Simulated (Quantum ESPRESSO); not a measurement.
# ZrB2 (P6/mmm): phonons by linear response, part 2 of 4

How does ZrB2 (P6/mmm) vibrate, and is this structure a minimum?

Quantum ESPRESSO 7.5; DFT PBE, scalar-relativistic, plane waves, GBRV ultrasoft pseudopotentials.

So far. Step 2 (A first look): No gap opens on this mesh, so smearing is kept; the start stands at 0.81 GPa. Step 4 (Self-consistent run for the response): The cell stands at 0.023 GPa, close enough for phonons. The relaxed cell has a = 3.170, c = 3.540 Å (conventional setting).

### Step 7. Linear response on the mesh

Linear response treats each wavevector in the unit cell, with no supercell; the 3×3×2 mesh fixes the range of the force constants to be had. The change of the potential is kept for the electron-phonon matrix elements.

Contents of ph.in:

```
phonons
 &inputph
    prefix='x',
    outdir='./tmp',
    fildyn='x.dyn',
    tr2_ph=1.0d-18,
    alpha_mix(1)=0.4,
    nmix_ph=8,
    ldisp=.true.,
    nq1=3,
    nq2=3,
    nq3=2,
    electron_phonon='interpolated',
    fildvscf='dvscf',
    el_ph_sigma=0.005,
    el_ph_nsigma=10,
 /
```

Run with:

```bash
OMP_NUM_THREADS=1 mpirun -n 4 ph.x -nk 4 -in ph.in > ph.out
```

Output:

```text
[banners, grids, parts of the stress and lines that vanish by symmetry left out]
[banner, memory and clock lines left out]
Program PHONON v.7.5

[...]
Exchange-correlation= PBE
                           (   1   4   3   4   0   0   0)
[...]
(   6 q-points):
[...]
kinetic-energy cut-off    =      40.0000  Ry
     charge density cut-off    =     240.0000  Ry
     convergence threshold     =      1.0E-18
[...]
Exchange-correlation= PBE
                           (   1   4   3   4   0   0   0)
[...]
q = (   0.0000000   0.0000000   0.0000000 )
     25 Sym.Ops. (with q -> -q+G )
     G cutoff =  218.1993  (  13107 G-vectors)     FFT grid: ( 30, 30, 36)
     G cutoff =  145.4662  (   7071 G-vectors)  smooth grid: ( 25, 25, 27)
     number of k points=   162  Marzari-Vanderbilt smearing, width (Ry)=  0.0200
[...]
Mode symmetry, D_6h(6/mmm) point group:
[...]
Representation #   1 mode #   1
[...]
End of self-consistent calculation
     Convergence has been achieved
     Representation #   2 modes #   2   3
[...]
End of self-consistent calculation
     Convergence has been achieved
     Representation #   3 mode #   4
[...]
End of self-consistent calculation
     Convergence has been achieved
     Representation #   4 mode #   5
[...]
End of self-consistent calculation
     Convergence has been achieved
     Representation #   5 modes #   6   7
[...]
Convergence has been achieved
     Representation #   6 modes #   8   9
[...]
Convergence has been achieved
[...]
q = (    0.000000000   0.000000000   0.000000000 )
[...]
freq (    1) =      -0.542650 [THz] =     -18.100845 [cm-1]
     freq (    2) =       0.645298 [THz] =      21.524814 [cm-1]
     freq (    3) =       0.645298 [THz] =      21.524814 [cm-1]
     freq (    4) =      13.555591 [THz] =     452.165855 [cm-1]
     freq (    5) =      13.555591 [THz] =     452.165855 [cm-1]
     freq (    6) =      13.936148 [THz] =     464.859859 [cm-1]
     freq (    7) =      16.617089 [THz] =     554.286440 [cm-1]
     freq (    8) =      23.037432 [THz] =     768.446009 [cm-1]
     freq (    9) =      23.037432 [THz] =     768.446009 [cm-1]
[...]
Mode symmetry, D_6h(6/mmm) point group:
     freq (   1-   1) =        -18.1  [cm-1]   --> A_2u            I
     freq (   2-   3) =         21.5  [cm-1]   --> E_1u            I
     freq (   4-   5) =        452.2  [cm-1]   --> E_1u            I
     freq (   6-   6) =        464.9  [cm-1]   --> A_2u            I
     freq (   7-   7) =        554.3  [cm-1]   --> B_1g
     freq (   8-   9) =        768.4  [cm-1]   --> E_2g            R
[...]
lambda(    1)=  0.0000   gamma=    0.05 GHz
     lambda(    2)=  0.0669   gamma=    0.05 GHz
     lambda(    3)=  0.0837   gamma=    0.06 GHz
     lambda(    4)=  0.0014   gamma=    0.47 GHz
     lambda(    5)=  0.0013   gamma=    0.45 GHz
     lambda(    6)=  0.0004   gamma=    0.13 GHz
     lambda(    7)=  0.2147   gamma=  108.91 GHz
     lambda(    8)=  0.1647   gamma=  160.53 GHz
     lambda(    9)=  0.1694   gamma=  165.13 GHz
[...]
Mode symmetry, D_6h(6/mmm) point group:
[...]
Representation #   1 mode #   1
[...]
Convergence has been achieved
     Representation #   2 modes #   2   3
[...]
Convergence has been achieved
[...]
Convergence has been achieved
[...]
Convergence has been achieved
[...]
Convergence has been achieved
[...]
Convergence has been achieved
[...]
q = (    0.000000000   0.000000000  -0.447763021 )
[...]
freq (    1) =       6.276214 [THz] =     209.351971 [cm-1]
     freq (    2) =       6.276214 [THz] =     209.351971 [cm-1]
     freq (    3) =       7.047759 [THz] =     235.087939 [cm-1]
     freq (    4) =      12.201857 [THz] =     407.010123 [cm-1]
     freq (    5) =      12.201857 [THz] =     407.010123 [cm-1]
[...]
Mode symmetry, D_6h(6/mmm) point group:
     freq (   1-   2) =        209.4  [cm-1]   --> E_1u
     freq (   3-   3) =        235.1  [cm-1]   --> A_2u
     freq (   4-   5) =        407.0  [cm-1]   --> E_1g
     freq (   6-   6) =        490.8  [cm-1]   --> A_1g
     freq (   7-   7) =        617.0  [cm-1]   --> B_2u
     freq (   8-   9) =        772.1  [cm-1]   --> E_2u
[...]
lambda(    1)=  0.0123   gamma=    0.89 GHz
     lambda(    2)=  0.0125   gamma=    0.90 GHz
     lambda(    3)=  0.1491   gamma=   13.60 GHz
     lambda(    4)=  0.0013   gamma=    0.36 GHz
     lambda(    5)=  0.0013   gamma=    0.36 GHz
[...]
Mode symmetry, C_2v (mm2)  point group:
[...]
Convergence has been achieved
[...]
Convergence has been achieved
[...]
q = (    0.000000000   0.384900179   0.000000000 )
[...]
Mode symmetry, C_2v (mm2)  point group:
     freq (   1-   1) =        201.0  [cm-1]   --> B_1  D_3  S_3
     freq (   2-   2) =        202.7  [cm-1]   --> B_2  D_4  S_4
     freq (   3-   3) =        259.7  [cm-1]   --> A_1  D_1  S_1
     freq (   4-   4) =        491.3  [cm-1]   --> B_1  D_3  S_3
     freq (   5-   5) =        501.7  [cm-1]   --> B_2  D_4  S_4
     freq (   6-   6) =        544.3  [cm-1]   --> B_2  D_4  S_4
     freq (   7-   7) =        596.2  [cm-1]   --> A_1  D_1  S_1
     freq (   8-   8) =        706.0  [cm-1]   --> B_1  D_3  S_3
     freq (   9-   9) =        764.1  [cm-1]   --> A_1  D_1  S_1
[...]
Mode symmetry, C_2v (mm2)  point group:
[...]
q = (    0.000000000   0.384900179  -0.447763021 )
[...]
Mode symmetry, C_2v (mm2)  point group:
     freq (   1-   1) =        223.4  [cm-1]   --> B_2  D_4  S_4
     freq (   2-   2) =        236.9  [cm-1]   --> B_1  D_3  S_3
     freq (   3-   3) =        239.0  [cm-1]   --> A_1  D_1  S_1
     freq (   4-   4) =        490.7  [cm-1]   --> A_2  D_2  S_2
     freq (   5-   5) =        527.5  [cm-1]   --> A_1  D_1  S_1
     freq (   6-   6) =        584.2  [cm-1]   --> B_2  D_4  S_4
     freq (   7-   7) =        602.1  [cm-1]   --> A_1  D_1  S_1
     freq (   8-   8) =        722.1  [cm-1]   --> A_2  D_2  S_2
     freq (   9-   9) =        748.1  [cm-1]   --> B_2  D_4  S_4
[...]
Mode symmetry, D_3h (-62m) point group:
[...]
Convergence has been achieved
[...]
Convergence has been achieved
[...]
q = (    0.333333333   0.577350269   0.000000000 )
[...]
Mode symmetry, D_3h (-62m) point group:
     freq (   1-   1) =        242.9  [cm-1]   --> A''2
     freq (   2-   3) =        260.8  [cm-1]   --> E'
     freq (   4-   5) =        533.1  [cm-1]   --> E''
     freq (   6-   6) =        630.6  [cm-1]   --> A'_2
     freq (   7-   8) =        643.3  [cm-1]   --> E'
     freq (   9-   9) =        732.4  [cm-1]   --> A'_1
[...]
Mode symmetry, D_3h (-62m) point group:
[...]
Convergence has been achieved
     Representation #   2 modes #   3   4
[...]
Convergence has been achieved
[...]
Convergence has been achieved
     Representation #   4 mode #   6
[...]
Convergence has been achieved
     Representation #   5 mode #   7
[...]
End of self-consistent calculation
     Convergence has been achieved
     Representation #   6 modes #   8   9
[...]
End of self-consistent calculation
     Convergence has been achieved
[...]
q = (    0.333333333   0.577350269  -0.447763021 )
[...]
freq (    2) =       7.635913 [THz] =     254.706651 [cm-1]
     freq (    3) =       7.635913 [THz] =     254.706651 [cm-1]
     freq (    4) =      16.954191 [THz] =     565.530940 [cm-1]
     freq (    5) =      16.954191 [THz] =     565.530940 [cm-1]
     freq (    6) =      18.682985 [THz] =     623.197312 [cm-1]
     freq (    7) =      19.271614 [THz] =     642.831835 [cm-1]
     freq (    8) =      19.271614 [THz] =     642.831835 [cm-1]
     freq (    9) =      21.526452 [THz] =     718.045133 [cm-1]
[...]
Mode symmetry, D_3h (-62m) point group:
     freq (   1-   1) =        232.2  [cm-1]   --> A''2
     freq (   2-   3) =        254.7  [cm-1]   --> E'
     freq (   4-   5) =        565.5  [cm-1]   --> E'
     freq (   6-   6) =        623.2  [cm-1]   --> A''1
     freq (   7-   8) =        642.8  [cm-1]   --> E''
     freq (   9-   9) =        718.0  [cm-1]   --> A''2
[...]
lambda(    2)=  0.0192   gamma=    2.06 GHz
     lambda(    3)=  0.0207   gamma=    2.22 GHz
     lambda(    4)=  0.0265   gamma=   14.01 GHz
     lambda(    5)=  0.0245   gamma=   12.95 GHz
     lambda(    6)=  0.0009   gamma=    0.55 GHz
     lambda(    7)=  0.0041   gamma=    2.82 GHz
     lambda(    8)=  0.0033   gamma=    2.28 GHz
     lambda(    9)=  0.0006   gamma=    0.55 GHz
[...]
1   0.333333333   0.577350269  -0.447763021
          2  -0.333333333  -0.577350269   0.447763021


[key lines of the parts left out:]
the Fermi energy is    15.8285 ev
```

Wall time 23 min (4 MPI ranks of AMD EPYC 7R13 (Zen 3), shared host); 1.5 h of CPU time.

Read from the output:

```
largest acoustic frequency at the zone centre before the sum rule  : 21.52 cm⁻¹
highest optical zone-centre mode (no LO-TO term)                   : 768.5 cm⁻¹
lowest optical zone-centre mode                                    : 452.2 cm⁻¹
lowest mode on the q mesh (acoustic ones at the zone centre apart) : 201.0 cm⁻¹
```

Frequencies (cm⁻¹) at each irreducible wavevector; negative means imaginary. Frequencies by wavevector:

```
     q (fractions)  star  mode 1  mode 2  mode 3  mode 4  mode 5  mode 6  mode 7  mode 8  mode 9
             0 0 0     1   -18.1   21.52   21.52   452.2   452.2   464.9   554.3   768.5   768.5
          0 0 -0.5     1   209.3   209.3   235.1     407     407   490.8     617   772.1   772.1
        0 0.3333 0     6     201   202.7   259.7   491.3   501.7   544.3   596.2     706   764.1
     0 0.3333 -0.5     6   223.4   236.9     239   490.7   527.5   584.2   602.1   722.1   748.1
   0.3333 0.3333 0     2   242.9   260.8   260.8   533.1   533.1   630.6   643.3   643.3   732.4
0.3333 0.3333 -0.5     2   232.2   254.7   254.7   565.5   565.5   623.2   642.8   642.8     718
```

Couplings of single modes at a Gaussian broadening of 0.02 Ry, as ph.x prints them; it sets λ to zero for modes under 20 cm⁻¹. Mode couplings, the first 40 of 45 rows:

```
     q (fractions)  mode  frequency (cm⁻¹)        λ  linewidth γ (GHz)
          0 0 -0.5     1             209.3   0.0123               0.89
          0 0 -0.5     2             209.3   0.0125                0.9
          0 0 -0.5     3             235.1   0.1491               13.6
          0 0 -0.5     4               407   0.0013               0.36
          0 0 -0.5     5               407   0.0013               0.36
          0 0 -0.5     6             490.8   0.0252              10.02
          0 0 -0.5     7               617   0.0031               1.93
          0 0 -0.5     8             772.1   0.0014               1.33
          0 0 -0.5     9             772.1   0.0014               1.37
        0 0.3333 0     1               201   0.0253               1.69
        0 0.3333 0     2             202.7   0.0359               2.43
        0 0.3333 0     3             259.7   0.0294               3.27
        0 0.3333 0     4             491.3   0.0124               4.93
        0 0.3333 0     5             501.7   0.0627              26.06
        0 0.3333 0     6             544.3   0.0286              13.99
        0 0.3333 0     7             596.2   0.0215              12.61
        0 0.3333 0     8               706   0.0157              12.92
        0 0.3333 0     9             764.1   0.0168              16.15
     0 0.3333 -0.5     1             223.4   0.0185               1.53
     0 0.3333 -0.5     2             236.9  8.00e-4               0.08
     0 0.3333 -0.5     3               239   0.0081               0.76
     0 0.3333 -0.5     4             490.7   0.0023               0.92
     0 0.3333 -0.5     5             527.5   0.0153               7.03
     0 0.3333 -0.5     6             584.2   0.0025               1.43
     0 0.3333 -0.5     7             602.1   0.0082               4.88
     0 0.3333 -0.5     8             722.1   0.0093               7.99
     0 0.3333 -0.5     9             748.1   0.0034               3.12
   0.3333 0.3333 0     1             242.9   0.0275               2.67
   0.3333 0.3333 0     2             260.8   0.0504               5.66
   0.3333 0.3333 0     3             260.8   0.0614                6.9
   0.3333 0.3333 0     4             533.1   0.0244              11.47
   0.3333 0.3333 0     5             533.1   0.0234              10.96
   0.3333 0.3333 0     6             630.6  4.00e-4               0.29
   0.3333 0.3333 0     7             643.3   0.0113               7.69
   0.3333 0.3333 0     8             643.3   0.0103               7.06
   0.3333 0.3333 0     9             732.4  8.00e-4               0.72
0.3333 0.3333 -0.5     1             232.2   0.0012               0.11
0.3333 0.3333 -0.5     2             254.7   0.0192               2.06
0.3333 0.3333 -0.5     3             254.7   0.0207               2.22
0.3333 0.3333 -0.5     4             565.5   0.0265              14.01
```

The acoustic modes at Γ come out as far as 21.5 cm⁻¹ from zero, where they should vanish, a sizeable error of basis and grid.

### Step 8. Fourier transform to real space

The dynamical matrices of the mesh are Fourier-transformed to force constants in real space.

Contents of q2r.in:

```
 &input
    fildyn='x.dyn',
    zasr='crystal',
    flfrc='x.fc',
    la2F=.true.,
 /
```

Run with:

```bash
q2r.x < q2r.in > q2r.out
```

Output:

```text
[banners, grids, parts of the stress and lines that vanish by symmetry left out]
[banner, memory and clock lines left out]
Program Q2R v.7.5

  reading grid info from file x.dyn0

  reading force constants from file x.dyn1
  Dielectric Tensor not found
  nqs=            1
 q=   0.00000000  0.00000000  0.00000000
  reading force constants from file x.dyn2
  nqs=            1
 q=   0.00000000  0.00000000 -0.44776302
  reading force constants from file x.dyn3
  nqs=            6
[...]
reading force constants from file x.dyn4
  nqs=            6
[...]
reading force constants from file x.dyn5
  nqs=            2
[...]
reading force constants from file x.dyn6
  nqs=            2
 q=   0.33333333  0.57735027 -0.44776302
 q=  -0.33333333 -0.57735027  0.44776302

      q-space grid ok, #points =   18

      fft-check success (sum of imaginary terms < 10^-12)

   Preparing gamma for a2F

 Broadening =      0.005
      q-space grid ok, #points =   18

      fft-check success (sum of imaginary terms < 10^-12)

 Broadening =      0.010
[...]
Broadening =      0.045
      q-space grid ok, #points =   18

      fft-check success (sum of imaginary terms < 10^-12)

 Broadening =      0.050
      q-space grid ok, #points =   18

      fft-check success (sum of imaginary terms < 10^-12)
```

Run time: 0.65 s. Hardware: 1 thread.

(Part 2 of 4 ends here.)

[Host names and launcher messages were left out of these logs when they were recorded.]

[Logs are printed without paths, hosts, clocks, repeated set-up lines and the standing remarks that a program may print on its own settings, such as how far it seeks lower states.]

[Hosts, paths, dates, database ids (printed as entryN), source tags and the programs' standing remarks are cut or masked in the printed files.]
